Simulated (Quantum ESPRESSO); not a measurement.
# From contact to tunnelling: vacuum gaps between two Nb(110) faces, part 4 of 5

Wanted: T at the Fermi level along a series, and its decay constant, for vacuum gaps between two Nb(110) faces.

Quantum ESPRESSO 7.5; plane-wave DFT, PBE, PseudoDojo norm-conserving pseudopotentials.

So far. Step 7 (Transmission with pwcond.x, 5 Å): The run is unpolarised; a magnetic state was not tried, may lie lower and would change T. Step 7 (Transmission with pwcond.x, 5 Å): T goes from 0.525 to 0.335, a factor of 1.6.

**9. The open system, 5.5 Å**

Level of this step: transmission by pwcond, lead and junction from one cell; plane-wave DFT, PBE, PseudoDojo norm-conserving pseudopotentials (Quantum ESPRESSO).

Input file j3.cond.in:

```
&inputcond
  outdir = './out'
  prefixt = 'j3.scf'
  tran_file = 'j3.cond.dat'
  bdl = 1.4142135633
  bds = 12.2632282229
  ikind = 1
  ewind = 4.0
  epsproj = 1e-05
  nz1 = 7
  energy0 = 0.4
  denergy = -0.4
/
73
  0.00000000 0.00000000 0.00390625
  0.00000000 0.06250000 0.00781250
  0.00000000 0.12500000 0.00781250
  0.00000000 0.18750000 0.00781250
  0.00000000 0.25000000 0.00781250
  0.00000000 0.31250000 0.00781250
  0.00000000 0.37500000 0.00781250
  0.00000000 0.43750000 0.00781250
  0.00000000 0.50000000 0.00390625
  0.06250000 0.00000000 0.01562500
  0.06250000 0.12500000 0.01562500
  0.06250000 0.18750000 0.01562500
  0.06250000 0.25000000 0.01562500
  0.06250000 0.31250000 0.01562500
  0.06250000 0.37500000 0.01562500
  0.06250000 0.43750000 0.01562500
  0.06250000 0.50000000 0.01562500
  0.12500000 0.00000000 0.01562500
  0.12500000 0.06250000 0.00781250
  0.12500000 0.18750000 0.01562500
  0.12500000 0.25000000 0.01562500
  0.12500000 0.31250000 0.01562500
  0.12500000 0.37500000 0.01562500
  0.12500000 0.43750000 0.01562500
  0.12500000 0.50000000 0.01562500
  0.12500000 0.56250000 0.00781250
  0.18750000 0.00000000 0.01562500
  0.18750000 0.06250000 0.01562500
  0.18750000 0.25000000 0.01562500
  0.18750000 0.31250000 0.01562500
  0.18750000 0.37500000 0.01562500
  0.18750000 0.43750000 0.01562500
  0.18750000 0.50000000 0.01562500
  0.18750000 0.56250000 0.01562500
  0.25000000 0.00000000 0.01562500
  0.25000000 0.06250000 0.01562500
  0.25000000 0.12500000 0.00781250
  0.25000000 0.31250000 0.01562500
  0.25000000 0.37500000 0.01562500
  0.25000000 0.43750000 0.01562500
  0.25000000 0.50000000 0.01562500
  0.25000000 0.56250000 0.01562500
  0.25000000 0.62500000 0.00781250
  0.31250000 0.00000000 0.01562500
  0.31250000 0.06250000 0.01562500
  0.31250000 0.12500000 0.01562500
  0.31250000 0.37500000 0.01562500
  0.31250000 0.43750000 0.01562500
  0.31250000 0.50000000 0.01562500
  0.31250000 0.56250000 0.01562500
  0.31250000 0.62500000 0.01562500
  0.37500000 0.00000000 0.01562500
  0.37500000 0.06250000 0.01562500
  0.37500000 0.12500000 0.01562500
  0.37500000 0.18750000 0.00781250
  0.37500000 0.43750000 0.01562500
  0.37500000 0.50000000 0.01562500
  0.37500000 0.56250000 0.01562500
  0.37500000 0.62500000 0.01562500
  0.37500000 0.68750000 0.00781250
  0.43750000 0.00000000 0.01562500
  0.43750000 0.06250000 0.01562500
  0.43750000 0.12500000 0.01562500
  0.43750000 0.18750000 0.01562500
  0.43750000 0.50000000 0.01562500
  0.43750000 0.56250000 0.01562500
  0.43750000 0.62500000 0.01562500
  0.43750000 0.68750000 0.01562500
  0.50000000 0.00000000 0.00781250
  0.50000000 0.06250000 0.01562500
  0.50000000 0.12500000 0.01562500
  0.50000000 0.18750000 0.01562500
  0.50000000 0.25000000 0.00781250
3
```

The run is started by

```sh
> OMP_NUM_THREADS=1 mpirun -n 8 pwcond.x -in j3.cond.in > j3.cond.out
```

What it wrote:

```text
[banner, memory and clock lines left out]
Program PWCOND v.7.5 starts
[citation notice left out]

[...]
./out/j3.scf.save/

     IMPORTANT: XC functional enforced from input :
     Exchange-correlation= PBE
                           (   1   4   3   4   0   0   0)
     Any further DFT definition will be discarded
     Please, verify this is what you really want

     Reading collected, re-writing distributed wavefunctions

===== INPUT FILE containing all the regions =====

     GEOMETRY:

     lattice parameter (alat)  =       6.2739  a.u.
[...]
---  E-Ef =   -0.4000000  k =    0.5000000   0.2500000
---  ie =          3  ik =         73
 Nchannels of the left tip =            1
 Right moving states:
   k1(2pi/a)   k2(2pi/a)   E-Ef (eV)
   0.3861453   0.0000000  -0.4000000
 Left moving states:
   k1(2pi/a)   k2(2pi/a)   E-Ef (eV)
  -0.3861453   0.0000000  -0.4000000

 to transmit
 Band j to band i transmissions and reflections:
    j         i     |T_ij|^2    |R_ij|^2

    1 -->     1     0.00692     0.99308
   Total T_j, R_j =    0.00692  0.99308

E-Ef(ev), T(x2 spins) =   -0.4000000   0.0138475
   T_tot     0.40000      0.20786E+00
   T_tot     0.00000      0.42000E+00
   T_tot    -0.40000      0.38024E+00

[...]
```

It took 26 min on 8 MPI ranks of Arm Neoverse N1, shared host; peak memory 0.96 GiB; 3.5 h of CPU time.

This step gave:

| Property | Result |
| --- | --- |
| lead channels at the Fermi level, one spin | 1.941 |
| transmission at the Fermi level, one spin | 0.2100 |
| conductance | 0.2100 G₀ |

Per spin; mean over the k mesh across the current. Table of transmission, zone mean by energy, zero at the Fermi level:

| energy (eV) | transmission, zone mean |
| --- | --- |
| -0.400 | 0.190 |
| 0.000 | 0.210 |
| 0.400 | 0.104 |

The run is unpolarised; a magnetic state was not tried, may lie lower and would change T.

T goes from 0.335 to 0.210, a factor of 1.6.

**10. SCF with pw.x, 6 Å**

Input file j4.scf.in:

```
&control
  prefix = 'j4.scf'
  outdir = './out'
  pseudo_dir = './pseudo'
  calculation = 'scf'
  tprnfor = .true.
/
&system
  ibrav = 0
  nat = 16
  ntyp = 1
  ecutwfc = 74
  ecutrho = 296
  occupations = 'smearing'
  smearing = 'mv'
  degauss = 0.01
/
&electrons
  conv_thr = 1e-07
  mixing_beta = 0.25
  electron_maxstep = 120
  mixing_mode = 'local-TF'
/
ATOMIC_SPECIES
  Nb  92.9064  Nb.dojo-sr-pbe-0.4.1-standard.upf
CELL_PARAMETERS angstrom
  3.32000000000000 0.00000000000000 0.00000000000000
  1.66000000000000 2.34759451353934 0.00000000000000
  0.00000000000000 0.00000000000000 41.21391770309007
ATOMIC_POSITIONS crystal
  Nb  0.000000000000 0.000000000000 0.000000000000
  Nb  0.500000000000 0.000000000000 0.056961207388
  Nb  0.000000000000 0.000000000000 0.113922414775
  Nb  0.500000000000 0.000000000000 0.170883622163
  Nb  0.000000000000 0.000000000000 0.227844829550
  Nb  0.500000000000 0.000000000000 0.284806036938
  Nb  0.000000000000 0.000000000000 0.341767244325
  Nb  0.500000000000 0.000000000000 0.398728451713
  Nb  0.000000000000 0.000000000000 0.544310340900
  Nb  0.500000000000 0.000000000000 0.601271548287
  Nb  0.000000000000 0.000000000000 0.658232755675
  Nb  0.500000000000 0.000000000000 0.715193963062
  Nb  0.000000000000 0.000000000000 0.772155170450
  Nb  0.500000000000 0.000000000000 0.829116377837
  Nb  0.000000000000 0.000000000000 0.886077585225
  Nb  0.500000000000 0.000000000000 0.943038792612
K_POINTS automatic
  9 10 1 0 0 0
```

The run is started by

```sh
> OMP_NUM_THREADS=1 mpirun -n 8 pw.x -nk 4 -in j4.scf.in > j4.scf.out
```

What it wrote:

```text
[banner, memory and clock lines left out]
Program PWSCF v.7.5 starts
[...]
Message from routine setup:
[...]
number of electrons       =       208.00
     number of Kohn-Sham states=          125
     kinetic-energy cutoff     =      74.0000  Ry
     charge density cutoff     =     296.0000  Ry
[...]
number of k points=    46  Marzari-Vanderbilt smearing, width (Ry)=  0.0100
[...]
Dense  grid:   186407 G-vectors     FFT dimensions: (  36,  30, 432)
[...]
Starting wfcs are  160 randomized atomic wfcs
[...]
estimated scf accuracy    <      36.51000954 Ry
[...]
estimated scf accuracy    <      11.83722872 Ry
[...]
estimated scf accuracy    <       0.87713040 Ry
[...]
estimated scf accuracy    <       1.27894327 Ry
[...]
estimated scf accuracy    <       0.02952759 Ry
[...]
estimated scf accuracy    <       0.05665803 Ry
[...]
estimated scf accuracy    <       0.01020889 Ry
[...]
estimated scf accuracy    <       0.01903744 Ry
[...]
estimated scf accuracy    <       0.00309201 Ry
[...]
estimated scf accuracy    <       0.00174166 Ry
[...]
estimated scf accuracy    <       0.00243388 Ry
[...]
estimated scf accuracy    <       0.00054219 Ry
[...]
estimated scf accuracy    <       0.00002369 Ry
[...]
estimated scf accuracy    <       0.00000285 Ry
[...]
estimated scf accuracy    <       0.00000025 Ry
[...]
the Fermi energy is    15.7961 ev
!    total energy              =   -1992.98193197 Ry
     estimated scf accuracy    <       0.00000006 Ry
     smearing contrib. (-TS)   =       0.00285462 Ry
     internal energy E=F+TS    =   -1992.98478659 Ry
[...]
one-electron contribution =   -2292.25878136 Ry
     hartree contribution      =    1248.90424045 Ry
     xc contribution           =    -417.65916501 Ry
     ewald contribution        =    -531.97108067 Ry
     convergence has been achieved in  16 iterations
[...]
Total force =     0.026874     Total SCF correction =     0.001412
[...]
```

Wall time 22 min (8 MPI ranks); peak memory 4.2 GiB; 2.9 h of CPU time.

Read from the output:

```
free energy  : -27115.9006 eV
Fermi energy : 15.80 eV
```

**11. Transmission with pwcond.x, 6 Å**

j4.cond.in, as its differences from the input of step 9:

```diff
@@ -2,6 +2,6 @@
   outdir = './out'
-  prefixt = 'j3.scf'
-  tran_file = 'j3.cond.dat'
+  prefixt = 'j4.scf'
+  tran_file = 'j4.cond.dat'
   bdl = 1.4142135633
-  bds = 12.2632282229
+  bds = 12.4138306325
   ikind = 1
```

The run is started by

```sh
> OMP_NUM_THREADS=1 mpirun -n 8 pwcond.x -in j4.cond.in > j4.cond.out
```

What it wrote:

```text
[banner, memory and clock lines left out]
Program PWCOND v.7.5 starts
[citation notice left out]

[...]
./out/j4.scf.save/

     IMPORTANT: XC functional enforced from input :
     Exchange-correlation= PBE
                           (   1   4   3   4   0   0   0)
     Any further DFT definition will be discarded
     Please, verify this is what you really want

     Reading collected, re-writing distributed wavefunctions

===== INPUT FILE containing all the regions =====

     GEOMETRY:

     lattice parameter (alat)  =       6.2739  a.u.
[...]
---  E-Ef =   -0.4000000  k =    0.5000000   0.2500000
---  ie =          3  ik =         73
 Nchannels of the left tip =            1
 Right moving states:
   k1(2pi/a)   k2(2pi/a)   E-Ef (eV)
   0.3845701   0.0000000  -0.4000000
 Left moving states:
   k1(2pi/a)   k2(2pi/a)   E-Ef (eV)
  -0.3845701   0.0000000  -0.4000000

 to transmit
 Band j to band i transmissions and reflections:
    j         i     |T_ij|^2    |R_ij|^2

    1 -->     1     0.00163     0.99837
   Total T_j, R_j =    0.00163  0.99837

E-Ef(ev), T(x2 spins) =   -0.4000000   0.0032696
   T_tot     0.40000      0.11788E+00
   T_tot     0.00000      0.22483E+00
   T_tot    -0.40000      0.24090E+00

[...]
```

Wall time 26 min (8 MPI ranks); peak memory 0.96 GiB; 3.5 h of CPU time.

Numbers from this step:

```
transmission at the Fermi level, one spin : 0.1124
conductance                               : 0.1124 G₀
```

Per spin; mean over the k mesh across the current. Transmission, zone mean against energy, zero at the Fermi level:

| energy (eV) | transmission, zone mean |
| --- | --- |
| -0.400 | 0.120 |
| 0.000 | 0.112 |
| 0.400 | 0.0589 |

The run is unpolarised; a magnetic state was not tried, may lie lower and would change T.

T goes from 0.210 to 0.112, a factor of 1.9.

**12. Ground state, 7 Å**

Input file j5.scf.in:

```
&control
  prefix = 'j5.scf'
  outdir = './out'
  pseudo_dir = './pseudo'
  calculation = 'scf'
  tprnfor = .true.
/
&system
  ibrav = 0
  nat = 16
  ntyp = 1
  ecutwfc = 74
  ecutrho = 296
  occupations = 'smearing'
  smearing = 'mv'
  degauss = 0.01
/
&electrons
  conv_thr = 1e-07
  mixing_beta = 0.25
  electron_maxstep = 120
  mixing_mode = 'local-TF'
/
ATOMIC_SPECIES
  Nb  92.9064  Nb.dojo-sr-pbe-0.4.1-standard.upf
CELL_PARAMETERS angstrom
  3.32000000000000 0.00000000000000 0.00000000000000
  1.66000000000000 2.34759451353934 0.00000000000000
  0.00000000000000 0.00000000000000 42.21391770309006
ATOMIC_POSITIONS crystal
  Nb  0.000000000000 0.000000000000 0.000000000000
  Nb  0.500000000000 0.000000000000 0.055611860762
  Nb  0.000000000000 0.000000000000 0.111223721525
  Nb  0.500000000000 0.000000000000 0.166835582287
  Nb  0.000000000000 0.000000000000 0.222447443050
  Nb  0.500000000000 0.000000000000 0.278059303812
  Nb  0.000000000000 0.000000000000 0.333671164574
  Nb  0.500000000000 0.000000000000 0.389283025337
  Nb  0.000000000000 0.000000000000 0.555105113901
  Nb  0.500000000000 0.000000000000 0.610716974663
  Nb  0.000000000000 0.000000000000 0.666328835426
  Nb  0.500000000000 0.000000000000 0.721940696188
  Nb  0.000000000000 0.000000000000 0.777552556950
  Nb  0.500000000000 0.000000000000 0.833164417713
  Nb  0.000000000000 0.000000000000 0.888776278475
  Nb  0.500000000000 0.000000000000 0.944388139238
K_POINTS automatic
  9 10 1 0 0 0
```

The run is started by

```sh
> OMP_NUM_THREADS=1 mpirun -n 8 pw.x -nk 4 -in j5.scf.in > j5.scf.out
```

What it wrote:

```text
[banner, memory and clock lines left out]
Program PWSCF v.7.5 starts
[...]
Message from routine setup:
[...]
number of electrons       =       208.00
     number of Kohn-Sham states=          125
     kinetic-energy cutoff     =      74.0000  Ry
     charge density cutoff     =     296.0000  Ry
[...]
number of k points=    46  Marzari-Vanderbilt smearing, width (Ry)=  0.0100
[...]
Dense  grid:   190985 G-vectors     FFT dimensions: (  36,  30, 450)
[...]
Starting wfcs are  160 randomized atomic wfcs
[...]
estimated scf accuracy    <      36.55866939 Ry
[...]
estimated scf accuracy    <      12.08163074 Ry
[...]
estimated scf accuracy    <       0.92654186 Ry
[...]
estimated scf accuracy    <       1.54727902 Ry
[...]
estimated scf accuracy    <       0.04586415 Ry
[...]
estimated scf accuracy    <       0.05236351 Ry
[...]
estimated scf accuracy    <       0.00731913 Ry
[...]
estimated scf accuracy    <       0.04443971 Ry
[...]
estimated scf accuracy    <       0.00902502 Ry
[...]
estimated scf accuracy    <       0.00635560 Ry
[...]
estimated scf accuracy    <       0.00343784 Ry
[...]
estimated scf accuracy    <       0.00036493 Ry
[...]
estimated scf accuracy    <       0.00002992 Ry
[...]
estimated scf accuracy    <       0.00000827 Ry
[...]
estimated scf accuracy    <       0.00000055 Ry
[...]
estimated scf accuracy    <       0.00000016 Ry
[...]
estimated scf accuracy    <       0.00000018 Ry
[...]
the Fermi energy is    15.3156 ev
!    total energy              =   -1992.98044496 Ry
     estimated scf accuracy    <       0.00000005 Ry
     smearing contrib. (-TS)   =       0.00288877 Ry
     internal energy E=F+TS    =   -1992.98333373 Ry
[...]
one-electron contribution =   -3467.56997790 Ry
     hartree contribution      =    1832.90048499 Ry
     xc contribution           =    -417.65987689 Ry
     ewald contribution        =      59.34603608 Ry
     convergence has been achieved in  18 iterations
[...]
Total force =     0.029641     Total SCF correction =     0.001436
[...]
```

Run time: 25 min. Hardware: 8 MPI ranks; peak memory 4.3 GiB; 3.4 h of CPU time.

Numbers from this step:

* free energy: -27115.8803 eV
* Fermi energy: 15.32 eV

**13. The open system, 7 Å**

j5.cond.in, as its differences from the input of step 11:

```diff
@@ -2,6 +2,6 @@
   outdir = './out'
-  prefixt = 'j4.scf'
-  tran_file = 'j4.cond.dat'
+  prefixt = 'j5.scf'
+  tran_file = 'j5.cond.dat'
   bdl = 1.4142135633
-  bds = 12.4138306325
+  bds = 12.7150354518
   ikind = 1
```

The run is started by

```sh
> OMP_NUM_THREADS=1 mpirun -n 8 pwcond.x -in j5.cond.in > j5.cond.out
```

What it wrote:

```text
[banner, memory and clock lines left out]
Program PWCOND v.7.5 starts
[citation notice left out]

[...]
./out/j5.scf.save/

     IMPORTANT: XC functional enforced from input :
     Exchange-correlation= PBE
                           (   1   4   3   4   0   0   0)
     Any further DFT definition will be discarded
     Please, verify this is what you really want

     Reading collected, re-writing distributed wavefunctions

===== INPUT FILE containing all the regions =====

     GEOMETRY:

     lattice parameter (alat)  =       6.2739  a.u.
[...]
---  E-Ef =   -0.4000000  k =    0.5000000   0.2500000
---  ie =          3  ik =         73
 Nchannels of the left tip =            1
 Right moving states:
   k1(2pi/a)   k2(2pi/a)   E-Ef (eV)
   0.3760747   0.0000000  -0.4000000
 Left moving states:
   k1(2pi/a)   k2(2pi/a)   E-Ef (eV)
  -0.3760747   0.0000000  -0.4000000

 to transmit
 Band j to band i transmissions and reflections:
    j         i     |T_ij|^2    |R_ij|^2

    1 -->     1     0.00011     0.99989
   Total T_j, R_j =    0.00011  0.99989

E-Ef(ev), T(x2 spins) =   -0.4000000   0.0002151
   T_tot     0.40000      0.24305E-01
   T_tot     0.00000      0.47403E-01
   T_tot    -0.40000      0.50145E-01

[...]
```

Elapsed: 26 min, on 8 MPI ranks; peak memory 0.97 GiB; 3.5 h of CPU time.

Read from the output:

| Item | Value |
| --- | --- |
| lead channels at the Fermi level, one spin | 1.957 |
| transmission at the Fermi level, one spin | 0.02370 |
| conductance | 0.02370 G₀ |

Per spin; mean over the k mesh across the current. The transmission, zone mean by energy, zero at the Fermi level:

| energy (eV) | transmission, zone mean |
| --- | --- |
| -0.400 | 0.0251 |
| 0.000 | 0.0237 |
| 0.400 | 0.0122 |

The run is unpolarised; a magnetic state was not tried, may lie lower and would change T.

T goes from 0.112 to 0.0237, a factor of 4.7.

**14. SCF with pw.x, 8 Å**

Input file j6.scf.in:

```
&control
  prefix = 'j6.scf'
  outdir = './out'
  pseudo_dir = './pseudo'
  calculation = 'scf'
  tprnfor = .true.
/
&system
  ibrav = 0
  nat = 16
  ntyp = 1
  ecutwfc = 74
  ecutrho = 296
  occupations = 'smearing'
  smearing = 'mv'
  degauss = 0.01
/
&electrons
  conv_thr = 1e-07
  mixing_beta = 0.25
  electron_maxstep = 120
  mixing_mode = 'local-TF'
/
ATOMIC_SPECIES
  Nb  92.9064  Nb.dojo-sr-pbe-0.4.1-standard.upf
CELL_PARAMETERS angstrom
  3.32000000000000 0.00000000000000 0.00000000000000
  1.66000000000000 2.34759451353934 0.00000000000000
  0.00000000000000 0.00000000000000 43.21391770309006
ATOMIC_POSITIONS crystal
  Nb  0.000000000000 0.000000000000 0.000000000000
  Nb  0.500000000000 0.000000000000 0.054324963769
  Nb  0.000000000000 0.000000000000 0.108649927538
  Nb  0.500000000000 0.000000000000 0.162974891307
  Nb  0.000000000000 0.000000000000 0.217299855076
  Nb  0.500000000000 0.000000000000 0.271624818845
  Nb  0.000000000000 0.000000000000 0.325949782614
  Nb  0.500000000000 0.000000000000 0.380274746383
  Nb  0.000000000000 0.000000000000 0.565400289848
  Nb  0.500000000000 0.000000000000 0.619725253617
  Nb  0.000000000000 0.000000000000 0.674050217386
  Nb  0.500000000000 0.000000000000 0.728375181155
  Nb  0.000000000000 0.000000000000 0.782700144924
  Nb  0.500000000000 0.000000000000 0.837025108693
  Nb  0.000000000000 0.000000000000 0.891350072462
  Nb  0.500000000000 0.000000000000 0.945675036231
K_POINTS automatic
  9 10 1 0 0 0
```

The run is started by

```sh
> OMP_NUM_THREADS=1 mpirun -n 8 pw.x -nk 4 -in j6.scf.in > j6.scf.out
```

What it wrote:

```text
[banner, memory and clock lines left out]
Program PWSCF v.7.5 starts
[...]
Message from routine setup:
[...]
number of electrons       =       208.00
     number of Kohn-Sham states=          125
     kinetic-energy cutoff     =      74.0000  Ry
     charge density cutoff     =     296.0000  Ry
[...]
number of k points=    46  Marzari-Vanderbilt smearing, width (Ry)=  0.0100
[...]
Dense  grid:   195463 G-vectors     FFT dimensions: (  36,  30, 450)
[...]
Starting wfcs are  160 randomized atomic wfcs
[...]
estimated scf accuracy    <      36.57448640 Ry
[...]
estimated scf accuracy    <      12.11945363 Ry
[...]
estimated scf accuracy    <       0.92116274 Ry
[...]
estimated scf accuracy    <       1.63101044 Ry
[...]
estimated scf accuracy    <       0.05846897 Ry
[...]
estimated scf accuracy    <       0.03798453 Ry
[...]
estimated scf accuracy    <       0.01884536 Ry
[...]
estimated scf accuracy    <       0.14400481 Ry
[...]
estimated scf accuracy    <       0.02666382 Ry
[...]
estimated scf accuracy    <       0.00988597 Ry
[...]
estimated scf accuracy    <       0.00840070 Ry
[...]
estimated scf accuracy    <       0.00030956 Ry
[...]
estimated scf accuracy    <       0.00016483 Ry
[...]
estimated scf accuracy    <       0.00004542 Ry
[...]
estimated scf accuracy    <       0.00000657 Ry
[...]
estimated scf accuracy    <       0.00000077 Ry
[...]
estimated scf accuracy    <       0.00000060 Ry
[...]
estimated scf accuracy    <       0.00000014 Ry
[...]
estimated scf accuracy    <       0.00000027 Ry
[...]
the Fermi energy is    14.8562 ev
!    total energy              =   -1992.98020984 Ry
     estimated scf accuracy    <          3.0E-09 Ry
     smearing contrib. (-TS)   =       0.00291106 Ry
     internal energy E=F+TS    =   -1992.98312090 Ry
[...]
one-electron contribution =   -4873.18778560 Ry
     hartree contribution      =    2532.20367813 Ry
     xc contribution           =    -417.65949354 Ry
     ewald contribution        =     765.66048011 Ry
     convergence has been achieved in  20 iterations
[...]
Total force =     0.030066     Total SCF correction =     0.000274
[...]
```

Run time: 28 min. Hardware: 8 MPI ranks; peak memory 4.5 GiB; 3.7 h of CPU time.

This step gave:

```
free energy  : -27115.8771 eV
Fermi energy : 14.86 eV
```

(Part 4 of 5 ends here.)

[Logs are printed without paths, hosts, clocks, repeated set-up lines and the standing remarks that a program may print on its own settings, such as how far it seeks lower states.]

[Hosts, paths, dates, database ids (printed as entryN), source tags and the programs' standing remarks are cut or masked in the printed files.]

[Maps of the electrostatic potential energy from the unnamed code leave out the sawtooth potential of an applied field or a dipole correction, so their vacuum need not be flat; planar profiles and work functions include it.]
